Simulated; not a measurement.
# Simulated STM of Rh(111)-(2x2)-C, fcc site

Wanted: filled- and empty-state images of Rh(111)-(2x2)-C, fcc site.

Main program and level: unnamed code; plane-wave DFT, r2SCAN, built-in PAW, in the first sound run; inputs show where later runs differ.

### 1. The structure

The cell holds 17 atoms: 16 Rh and 1 C. Cell: a = 5.374 Å, b = 5.374 Å, c = 25.174 Å, α = 90.0°, β = 90.0°, γ = 60.0°. Vacuum lies along c.

### 2. Relaxing the slab

The structure is relaxed first, because levels and dipoles at a surface follow the positions of the outer atoms.

input.yaml

```yaml
crystal:
  lattice:
    - [5.374011537, 0.0, 0.0]
    - [2.6870057685, 4.6540305113, 0.0]
    - [0.0, 0.0, 25.1742218217]
  atoms:
    - { symbol: Rh, position: [0.0, 0.0, 0.3376469811] }
    - { symbol: Rh, position: [0.0, 0.5, 0.3376469811] }
    - { symbol: Rh, position: [0.5, 0.0, 0.3376469811] }
    - { symbol: Rh, position: [0.5, 0.5, 0.3376469811] }
    - { symbol: Rh, position: [0.16666667, 0.16666667, 0.4247968854] }
    - { symbol: Rh, position: [0.16666667, 0.66666667, 0.4247968854] }
    - { symbol: Rh, position: [0.66666667, 0.16666667, 0.4247968854] }
    - { symbol: Rh, position: [0.66666667, 0.66666667, 0.4247968854] }
    - { symbol: Rh, position: [0.33333333, 0.33333333, 0.5119467897] }
    - { symbol: Rh, position: [0.33333333, 0.83333333, 0.5119467897] }
    - { symbol: Rh, position: [0.83333333, 0.33333333, 0.5119467897] }
    - { symbol: Rh, position: [0.83333333, 0.83333333, 0.5119467897] }
    - { symbol: Rh, position: [0.0, 0.0, 0.5990966941] }
    - { symbol: Rh, position: [0.0, 0.5, 0.5990966941] }
    - { symbol: Rh, position: [0.5, 0.0, 0.5990966941] }
    - { symbol: Rh, position: [0.5, 0.5, 0.5990966941] }
    - { symbol: C, position: [0.1666666667, 0.1666666667, 0.6623530189] }
kpoints:
  mp_grid: { grid: [6, 6, 1] }
hamiltonian:
  xc: r2scan
scf:
  occupations: { method: fermi_dirac, width: 0.1 }
  convergence: { dr2_threshold: 1.0e-08 }
efield:
  axis: 3
  dipole_correction: true
  ramp_position: 0.97
  ramp_width: 0.06
relax:
  f_tol: 0.015
  max_steps: 90
  constraints: [{ sites: [0, 1, 2, 3, 4, 5, 6, 7] }]
output:
  write_potential: true
  write_density: true
  volumetric_format: npy
```

On the command line:

```bash
> dft run input.yaml --threads 4 --pin off --max-ram 12288MiB --backend cpu --events-out ev --progress --plain --runs-dir out
```

Numbers of over 12 decimals in the logs are rounded to 6 here.

What it wrote:

```text
Engine: dft, x86_64-unknown-linux-gnu
Pseudopotentials: kind: paw
Pseudopotential: Rh, paw, valence charge 17, recommended cutoff 500 eV (meta_gga), Rh.paw
Pseudopotential: C, paw, valence charge 4, recommended cutoff 500 eV (meta_gga), C.paw
Functional definition: r2SCAN
  parameter k0 = 0.174
  parameter k1 = 0.065
  parameter a1 = 4.9479
  exchange = r2scan_x(k0 = k0, k1 = k1, a1 = a1)
  correlation = r2scan_c
Crystal: 17 atoms, lattice volume = 629.628 Å³
Basis set: ecut = 500 eV, 15931 PW (Γ), exchange–correlation on 160×160×768 points (64 copies of the dense FFT grid, shifted against one another)
Bands: 166, of which v1, the nominal top of the filled ones, is band 138 counted from 1 (137 counted from 0)
Symmetry: 6 space group operations
Space group: P3m1 (ITA 156), of the structure as read, at distance tolerance 8.6e-5 Å
k-points: 7 of 36 (time reversal used)
Non-local potential: Rh, projectors of the file, l = 0: 3, l = 1: 2, l = 2: 2, l = 3: 1
Non-local potential: C, projectors of the file, l = 0: 2, l = 1: 2, l = 2: 1
PAW form: soft (Blöchl's): semilocal exchange-correlation on the pseudo side does not see the compensation charge
PAW frozen core: Rh, regenerated for the run's functional (the file was generated under x = pbe(κ = 0.804, μ = 0.219515), c = pbe(β = 0.066725))
PAW frozen core: C, regenerated for the run's functional (the file was generated under x = pbe(κ = 0.804, μ = 0.219515), c = pbe(β = 0.066725))
PAW one-centre angular grid: Rh, 590 points (default); XC on 160 Gauss nodes
PAW one-centre angular grid: C, 302 points (default); XC on 239 of its mesh's 2573 points in the sphere
Initial density: superposition of atomic densities (neutral atoms: chi_scale 0, normalization atom), corrected by the library's trained network
Initial wavefunctions: pseudopotential atomic-orbital guess
Functional: x = r2scan, c = r2scan; τ floored in thin density (d = 2e-4 eV/Å³)
SCF iter   1: F=—  HF=-102886.787597 eV  |F-HF|=—  |Δ(HF+E_count)|=         —  Δρ=9.37e-3  dr2=8.29e-1  dr2_τ=1.57e-1  ethr=1.77e-3  p=-0.136 e·Å  D=-3.91e-2 V/Å  ΔV_dip=0.98 eV  dr2_dipole=5.01e-2  V_vac-E_F(+/−)=6.18/5.20 eV  ⟨swp⟩=7.9  Hψ=4983  notcnv=0  defer=24
efield: sawtooth ramp at fractional position 0.9700 (set: `efield.ramp_position`, or a place that a band, a saddle search or an elastic batch's reference lends), width 0.0600; the density the first Hamiltonian is built on has a dipole p = -0.136 e·Å; the dipole correction subtracts the counter field D = -3.91e-2 V/Å, which shifts the + side's vacuum level by +0.98 eV against the − side's; the planar-averaged density in the ramp window peaks in size at 5.3e-5 e/Å³
preconditioner: auto → LDOS  [metal: Δε(μ)=0.029 eV  Ē_g=5.691 eV  σ=0.100 eV  W_gap=0.07  n_scr=126 (ndim 8)  ℏωp=18.0 eV  f_vac=0.583  D(μ)=24.87/eV (n_scr^D=200)  β→1.0]
SCF iter   2: F=—  HF=-102886.912026 eV  |F-HF|=—  |Δ(HF+E_count)|=   1.24e-1  Δρ=3.61e-3  dr2=9.77e-2  dr2_τ=2.17e-2  ethr=3.00e-4  p=-0.133 e·Å  D=-3.83e-2 V/Å  ΔV_dip=0.96 eV  dr2_dipole=5.20e-3  V_vac-E_F(+/−)=6.15/5.18 eV  ⟨swp⟩=2.0  Hψ=2017  notcnv=0  defer=34
SCF iter   3: F=—  HF=-102886.915600 eV  |F-HF|=—  |Δ(HF+E_count)|=   3.57e-3  Δρ=1.60e-3  dr2=4.32e-2  dr2_τ=1.45e-3  ethr=3.54e-5  p=-0.137 e·Å  D=-3.93e-2 V/Å  ΔV_dip=0.99 eV  dr2_dipole=6.45e-4  V_vac-E_F(+/−)=6.18/5.19 eV  ⟨swp⟩=2.1  Hψ=1827  notcnv=0  defer=34
SCF iter   4: F=—  HF=-102886.911284 eV  |F-HF|=—  |Δ(HF+E_count)|=   4.32e-3  Δρ=5.83e-4  dr2=4.04e-3  dr2_τ=1.26e-4  ethr=1.57e-5  p=-0.140 e·Å  D=-4.02e-2 V/Å  ΔV_dip=1.01 eV  dr2_dipole=4.09e-6  V_vac-E_F(+/−)=6.17/5.16 eV  ⟨swp⟩=2.1  Hψ=1613  notcnv=0  defer=34
SCF iter   5: F=—  HF=-102886.911185 eV  |F-HF|=—  |Δ(HF+E_count)|=   9.88e-5  Δρ=2.08e-4  dr2=6.65e-4  dr2_τ=2.65e-5  ethr=1.46e-6  p=-0.141 e·Å  D=-4.06e-2 V/Å  ΔV_dip=1.02 eV  dr2_dipole=1.11e-5  V_vac-E_F(+/−)=6.16/5.14 eV  ⟨swp⟩=2.4  Hψ=1801  notcnv=0  defer=34
SCF iter   6: F=—  HF=-102886.911173 eV  |F-HF|=—  |Δ(HF+E_count)|=   1.23e-5  Δρ=6.54e-5  dr2=7.82e-5  dr2_τ=2.34e-6  ethr=2.41e-7  p=-0.142 e·Å  D=-4.09e-2 V/Å  ΔV_dip=1.03 eV  dr2_dipole=2.70e-7  V_vac-E_F(+/−)=6.16/5.13 eV  ⟨swp⟩=2.6  Hψ=1856  notcnv=0  defer=34
SCF iter   7: F=—  HF=-102886.911153 eV  |F-HF|=—  |Δ(HF+E_count)|=   1.92e-5  Δρ=2.92e-5  dr2=9.05e-6  dr2_τ=3.23e-7  ethr=2.83e-8  p=-0.143 e·Å  D=-4.11e-2 V/Å  ΔV_dip=1.04 eV  dr2_dipole=3.43e-7  V_vac-E_F(+/−)=6.16/5.13 eV  ⟨swp⟩=2.1  Hψ=1777  notcnv=0  defer=34
SCF iter   8: F=—  HF=-102886.912232 eV  |F-HF|=—  |Δ(HF+E_count)|=   1.08e-3  Δρ=1.30e-5  dr2=2.40e-6  dr2_τ=6.42e-8  ethr=3.28e-9  p=-0.143 e·Å  D=-4.12e-2 V/Å  ΔV_dip=1.04 eV  dr2_dipole=4.30e-9  V_vac-E_F(+/−)=6.16/5.12 eV  ⟨swp⟩=2.0  Hψ=1696  notcnv=0  defer=34
SCF iter   9: F=—  HF=-102886.912232 eV  |F-HF|=—  |Δ(HF+E_count)|=   2.50e-7  Δρ=3.35e-6  dr2=1.61e-7  dr2_τ=5.80e-9  ethr=8.69e-10  p=-0.143 e·Å  D=-4.12e-2 V/Å  ΔV_dip=1.04 eV  dr2_dipole=1.41e-10  V_vac-E_F(+/−)=6.16/5.12 eV  ⟨swp⟩=2.0  Hψ=1689  notcnv=0  defer=34
SCF iter  10: F=—  HF=-102886.912233 eV  |F-HF|=—  |Δ(HF+E_count)|=   5.89e-8  Δρ=1.51e-6  dr2=2.82e-8  dr2_τ=1.23e-9  ethr=5.82e-11  p=-0.143 e·Å  D=-4.12e-2 V/Å  ΔV_dip=1.04 eV  dr2_dipole=1.23e-11  V_vac-E_F(+/−)=6.16/5.12 eV  ⟨swp⟩=3.3  Hψ=2390  notcnv=0  defer=34
SCF iter  11: F=-102886.912233 eV  HF=-102886.912233 eV  |F-HF|=2.85e-9  |Δ(HF+E_count)|=   1.62e-8  Δρ=6.86e-7  dr2=4.28e-9  dr2_τ=2.25e-10  ethr=3.62e-12  p=-0.143 e·Å  D=-4.12e-2 V/Å  ΔV_dip=1.04 eV  dr2_dipole=5.53e-10  V_vac-E_F(+/−)=6.16/5.12 eV  ⟨swp⟩=10.0  Hψ=8106  notcnv=0
SCF 1 converged in 11 iterations: F = -102886.912233 eV  dr2 = 4.28e-9
  greatest PAW one-centre occupation: 1.000 electrons in one spin orbital (limit 2), on the Rh atom at site 15 (counted from 0), in its partial waves of l = 1
relax step   1: F+E_penalty+E_count = -102886.91223252 eV  Δ(F+E_penalty+E_count) = +0.000e0 eV  max|allowed force component| = 4.607e0 eV/Å  Δτ_max = 0.0000 Å  (11 SCF iters, accepted)
Initial density: handed on by an earlier stage of this run
Initial wavefunctions: those handed on with the density
iter 1 solved again at ethr=2.01e-4 eV; its pass at ethr=3.10e-3 eV (dr2=5.55e-1 eV) is discarded
SCF iter   1: F=—  HF=-102887.370576 eV  |F-HF|=—  |Δ(HF+E_count)|=         —  Δρ=7.71e-3  dr2=6.27e-1  dr2_τ=1.43e0  ethr=2.01e-4  p=-0.143 e·Å  D=-4.12e-2 V/Å  ΔV_dip=1.04 eV  dr2_dipole=1.08e-1  V_vac-E_F(+/−)=6.16/5.13 eV  ⟨swp⟩=2.0  Hψ=3943  notcnv=0  defer=36
[...]
SCF 6 converged in 9 iterations: F = -102888.533724 eV  dr2 = 9.63e-9
relax step   6: F+E_penalty+E_count = -102888.53372390 eV  Δ(F+E_penalty+E_count) = -1.464e-3 eV  max|allowed force component| = 5.048e-3 eV/Å  Δτ_max = 0.0092 Å  (9 SCF iters, accepted)
NSCF: frozen V_eff on 7 k-points
the band table was solved once a step of the walk had ended and its energy, with any forces and stress, was formed, with the checks that follow a solve (5391 applications of the Hamiltonian). They found nothing against the state; the energy, forces and stress were not computed again (output.eigenvalues in the input reference)
iter 1 solved again at ethr=3.61e-12 eV; its pass at ethr=3.10e-3 eV (dr2=9.97e-9 eV) is discarded
SCF iter   1: F=—  HF=-102888.533724 eV  |F-HF|=—  |Δ(HF+E_count)|=         —  Δρ=9.12e-7  dr2=9.63e-9  dr2_τ=2.68e-10  ethr=3.61e-12  p=-0.071 e·Å  D=-2.05e-2 V/Å  ΔV_dip=0.52 eV  dr2_dipole=1.53e-9  V_vac-E_F(+/−)=5.65/5.14 eV  ⟨swp⟩=2.0  Hψ=3973  notcnv=0
efield: sawtooth ramp at fractional position 0.9700 (kept from the solve that this one continues, or follows in the run), width 0.0600; the density the first Hamiltonian is built on has a dipole p = -0.071 e·Å; the dipole correction subtracts the counter field D = -2.05e-2 V/Å, which shifts the + side's vacuum level by +0.52 eV against the − side's; the planar-averaged density in the ramp window peaks in size at 3.1e-5 e/Å³
preconditioner: auto → LDOS  [metal: Δε(μ)=0.006 eV  Ē_g=5.865 eV  σ=0.100 eV  W_gap=0.01  n_scr=126 (ndim 8)  ℏωp=18.0 eV  f_vac=0.591  D(μ)=25.11/eV (n_scr^D=200)  β→1.0]
SCF iter   2: F=—  HF=-102888.533724 eV  |F-HF|=—  |Δ(HF+E_count)|=   1.69e-9  Δρ=7.85e-7  dr2=1.29e-8  dr2_τ=3.36e-10  ethr=3.49e-12  p=-0.071 e·Å  D=-2.05e-2 V/Å  ΔV_dip=0.52 eV  dr2_dipole=2.06e-10  V_vac-E_F(+/−)=5.65/5.14 eV  ⟨swp⟩=10.0  Hψ=7984  notcnv=0
iter 3 met the thresholds in force, and the SCF goes on: an eigenvalue changes by 3.34 meV, over its tolerance of 3.16 meV (output.eigenvalues, Limitations)
SCF iter   3: F=-102888.533724 eV  HF=-102888.533724 eV  |F-HF|=4.37e-10  |Δ(HF+E_count)|=   1.06e-9  Δρ=2.34e-7  dr2=7.37e-10  dr2_τ=1.84e-11  ethr=3.49e-12  p=-0.071 e·Å  D=-2.05e-2 V/Å  ΔV_dip=0.52 eV  dr2_dipole=5.55e-11  V_vac-E_F(+/−)=5.65/5.14 eV  ⟨swp⟩=7.1  Hψ=7775  notcnv=0
SCF iter   4: F=-102888.533724 eV  HF=-102888.533724 eV  |F-HF|=6.40e-10  |Δ(HF+E_count)|=  6.40e-10  Δρ=7.94e-8  dr2=8.84e-11  dr2_τ=2.88e-12  ethr=1.00e-12  p=-0.071 e·Å  D=-2.05e-2 V/Å  ΔV_dip=0.52 eV  dr2_dipole=4.10e-13  V_vac-E_F(+/−)=5.65/5.14 eV  ⟨swp⟩=7.0  Hψ=6741  notcnv=0
SCF 7 converged in 4 iterations: F = -102888.533724 eV  dr2 = 8.84e-11
NSCF: frozen V_eff on 7 k-points
the band table was solved once a step of the walk had ended and its energy, with any forces and stress, was formed, with the checks that follow a solve (4960 applications of the Hamiltonian). They found nothing against the state; the energy, forces and stress were not computed again (output.eigenvalues in the input reference)
WARN: The output density's exchange-correlation potential varies sharply where the density is thin. Do not read a vacuum level from v_tot or v_xc, or from such a field of the output density. On a cell that repeats whose density bears no net charge and no dipole along the vacuum's axis use v_es (v_loc + v_h of the components); under efield.dipole_correction with no amplitude use v_es + v_field, which holds any externa [...]
SCF converged after 4 iterations
an eigenvalue changed by more than its tolerance at an iteration that met the thresholds in force, so the SCF went on 1 time: the last check found none over its tolerance
Free energy (F): -102888.533724 eV
Harris-Foulkes:  -102888.533724 eV  (|F-HF|=6.40e-10)
Internal energy: -102887.710402 eV  (E = F + TS)
E sigma→0 (E₀):  -102888.122063 eV
Entropy (-TS):   -0.823322 eV (-48.431 meV/atom)
Fermi energy:    4.408569 eV
Dipole field:    D = -0.020527 V/Å  (p = -0.071426 e·Å, saw-weighted, corrected)
Work function:   Φ+ = 5.6546 eV   Φ− = 5.1378 eV
Levels:          The Fermi level and band energies are counted from a zero that moves with the ramp; work functions are not
--- Per-component energies (eV) ---
  E_band       = -6441.058349
  E_kinetic    = 9247.690377
  E_local      = -519541.418850  (includes V_loc(G=0)·N_el)
  E_nonlocal   = 5724.663910
  E_hartree    = 253636.561633
  E_xc         = -3505.030677
  E_vxc        = -5076.419505  (∫ρ·V_xc dr)
  E_paw        = -57771.974748  (= ΣΔE_a)
  E_vpaw       = -4408.433921  (= ΣTr[D̂ρ^β])
  E_aug_tail   = 0.010602  (compensation charges beyond the density's cutoff)
  E_vtau       = 343.914691  (kinetic-family band-sum trace: ∫τ·v_τ [+ j·A + Jᵃ·Aᵃ] dr)
  E_efield     = 0.000733  (sawtooth field / dipole correction)
  E_vefield    = -4.190709  (∫n·V_field dr)
  E_ewald      = 209327.730743
  E_core_change = -5.944125  (= ΣΔE_core)
  E_smearing   = -0.823322  (= −TS)
  E_closure    = -0.000000  (closes the sum)
  Σ components = -102888.533724   (vs F -102888.533724, Δ=0.00e0)
--- Forces (eV/Å), atoms counted from 1 ---
  atom   1  Rh    -0.03273326    -0.01889856     0.28134943
  atom   2  Rh     0.00000000     0.03779711     0.28134943
  atom   3  Rh     0.03273326    -0.01889856     0.28134943
  atom   4  Rh     0.00000000     0.00000000     0.32953556
  atom   5  Rh    -0.00000000    -0.00000000    -0.13501480
  atom   6  Rh    -0.02605879     0.01504505    -0.34078562
  atom   7  Rh     0.00000000    -0.03009009    -0.34078562
  atom   8  Rh     0.02605879     0.01504505    -0.34078562
  atom   9  Rh    -0.00332966    -0.00192238    -0.00505801
  atom  10  Rh     0.00000000     0.00384476    -0.00505801
  atom  11  Rh     0.00332966    -0.00192238    -0.00505801
  atom  12  Rh    -0.00000000    -0.00000000    -0.00414518
  atom  13  Rh    -0.00317489    -0.00183302     0.00113218
  atom  14  Rh    -0.00000000     0.00366604     0.00113218
  atom  15  Rh     0.00317489    -0.00183302     0.00113218
  atom  16  Rh    -0.00000000    -0.00000000     0.00077358
  atom  17  C      0.00000000     0.00000000    -0.00108469
  max |Σ_I F_I| component: 2.16e-5 eV/Å
--- Band table (eV; the first three rows and the last of 7) ---
  k-point 0: bands = [... 134 lower, 4.8104, 4.8104, 4.9924, 5.0182, 5.0182, 5.1479, 5.1552, 5.2065, ... 24 higher]
  k-point 1: bands = [... 134 lower, 4.5457, 4.6054, 4.7156, 4.7185, 4.7984, 4.7999, 4.8248, 4.9717, ... 24 higher]
  k-point 2: bands = [... 134 lower, 3.9679, 4.1153, 4.1224, 4.2472, 4.3562, 4.3707, 4.4505, 4.5294, ... 24 higher]
  k-point 6: bands = [... 134 lower, 3.9780, 4.0071, 4.1900, 4.2323, 4.4062, 4.4120, 4.4954, 4.5335, ... 24 higher]
--- Relaxed structure (6 steps of the walk, 6 accepted, 0 SCFs on fresh bases) ---
  F+E_penalty+E_count = -102888.53372390 eV   max|allowed force component| = 5.048e-3 eV/Å
  atoms:
    - { symbol: Rh, position: [-1.7959490104491818e-17, -1.795949010449182e-17, 0.337647] }
    - { symbol: Rh, position: [0.0, 0.500000, 0.337647] }
    - { symbol: Rh, position: [0.500000, -1.795949010449182e-17, 0.337647] }
    - { symbol: Rh, position: [0.500000, 0.500000, 0.337647] }
    - { symbol: Rh, position: [0.166667, 0.166667, 0.424797] }
    - { symbol: Rh, position: [0.166667, 0.666667, 0.424797] }
    - { symbol: Rh, position: [0.666667, 0.166667, 0.424797] }
    - { symbol: Rh, position: [0.666667, 0.666667, 0.424797] }
    - { symbol: Rh, position: [0.333857, 0.333857, 0.510331] }
    - { symbol: Rh, position: [0.333857, 0.832286, 0.510331] }
    - { symbol: Rh, position: [0.832286, 0.333857, 0.510331] }
    - { symbol: Rh, position: [0.833333, 0.833333, 0.510197] }
    - { symbol: Rh, position: [-0.00586983, -0.00586983, 0.601144] }
    - { symbol: Rh, position: [-0.00586983, 0.511740, 0.601144] }
    - { symbol: Rh, position: [0.511740, -0.00586983, 0.601144] }
    - { symbol: Rh, position: [0.500000, 0.500000, 0.595416] }
    - { symbol: C, position: [0.166667, 0.166667, 0.640186] }
```

Wall time 2.6 min (4 threads of AMD EPYC 9R14 (Zen 4), shared host); peak memory 4 GiB; 9.8 min of CPU time.

Relaxation path:

| step | energy less that of the first step (eV) | largest force component (eV/Å) |
| --- | --- | --- |
| 1 | 0.0000 | 4.6074 |
| 2 | -1.0225 | 3.2530 |
| 3 | -1.5047 | 0.7461 |
| 4 | -1.5992 | 0.3730 |
| 5 | -1.6200 | 0.0787 |
| 6 | -1.6215 | 0.0050 |

Forces are held to the 6 operations that the run works with; a distortion that breaks them can't arise in this run.

The atoms that moved most (Å):

| atom | dx | dy | dz | length |
| --- | --- | --- | --- | --- |
| C17 | 0.000 | 0.000 | -0.558 | 0.558 |
| Rh16 | 0.000 | 0.000 | -0.093 | 0.093 |
| Rh13 | -0.047 | -0.027 | 0.052 | 0.075 |
| Rh15 | 0.047 | -0.027 | 0.052 | 0.075 |
| Rh14 | 0.000 | 0.055 | 0.052 | 0.075 |
| Rh12 | 0.000 | 0.000 | -0.044 | 0.044 |
| Rh9 | 0.004 | 0.002 | -0.041 | 0.041 |
| Rh11 | -0.004 | 0.002 | -0.041 | 0.041 |

The relaxed structure:

```cif
data_structure
_symmetry_space_group_name_H-M 'P 1'
_symmetry_Int_Tables_number 1
_cell_length_a 5.3740
_cell_length_b 5.3740
_cell_length_c 25.1742
_cell_angle_alpha 90.000
_cell_angle_beta 90.000
_cell_angle_gamma 60.000
_cell_volume 629.63
loop_
_atom_site_label
_atom_site_type_symbol
_atom_site_fract_x
_atom_site_fract_y
_atom_site_fract_z
_atom_site_occupancy
Rh1 Rh 0.00000 0.00000 0.33765 1
Rh2 Rh 0.00000 0.50000 0.33765 1
Rh3 Rh 0.50000 0.00000 0.33765 1
Rh4 Rh 0.50000 0.50000 0.33765 1
Rh5 Rh 0.16667 0.16667 0.42480 1
Rh6 Rh 0.16667 0.66667 0.42480 1
Rh7 Rh 0.66667 0.16667 0.42480 1
Rh8 Rh 0.66667 0.66667 0.42480 1
Rh9 Rh 0.33386 0.33386 0.51033 1
Rh10 Rh 0.33386 0.83229 0.51033 1
Rh11 Rh 0.83229 0.33386 0.51033 1
Rh12 Rh 0.83333 0.83333 0.51020 1
Rh13 Rh 0.99413 0.99413 0.60114 1
Rh14 Rh 0.99413 0.51174 0.60114 1
Rh15 Rh 0.51174 0.99413 0.60114 1
Rh16 Rh 0.50000 0.50000 0.59542 1
C17 C 0.16667 0.16667 0.64019 1
```

This step gave:

* energy at zero smearing: -102888.1221 eV
* work function, upper face: 5.655 eV
* work function, lower face: 5.138 eV
* dipole along the normal: -0.07143 e·Å
* step between the vacuum levels: 0.5167 eV

The relaxation took 6 steps and lowered the energy by 1.6 eV; the largest force on the free atoms ends at 0.0050 eV/Å.

The work function of the upper face is 5.65 eV.

[end of part 1 of 3]

[Logs are printed without paths, hosts, clocks, repeated set-up lines and the standing remarks that a program may print on its own settings, such as how far it seeks lower states.]

[Hosts, paths, dates, database ids (printed as entryN), source tags and the programs' standing remarks are cut or masked in the printed files.]
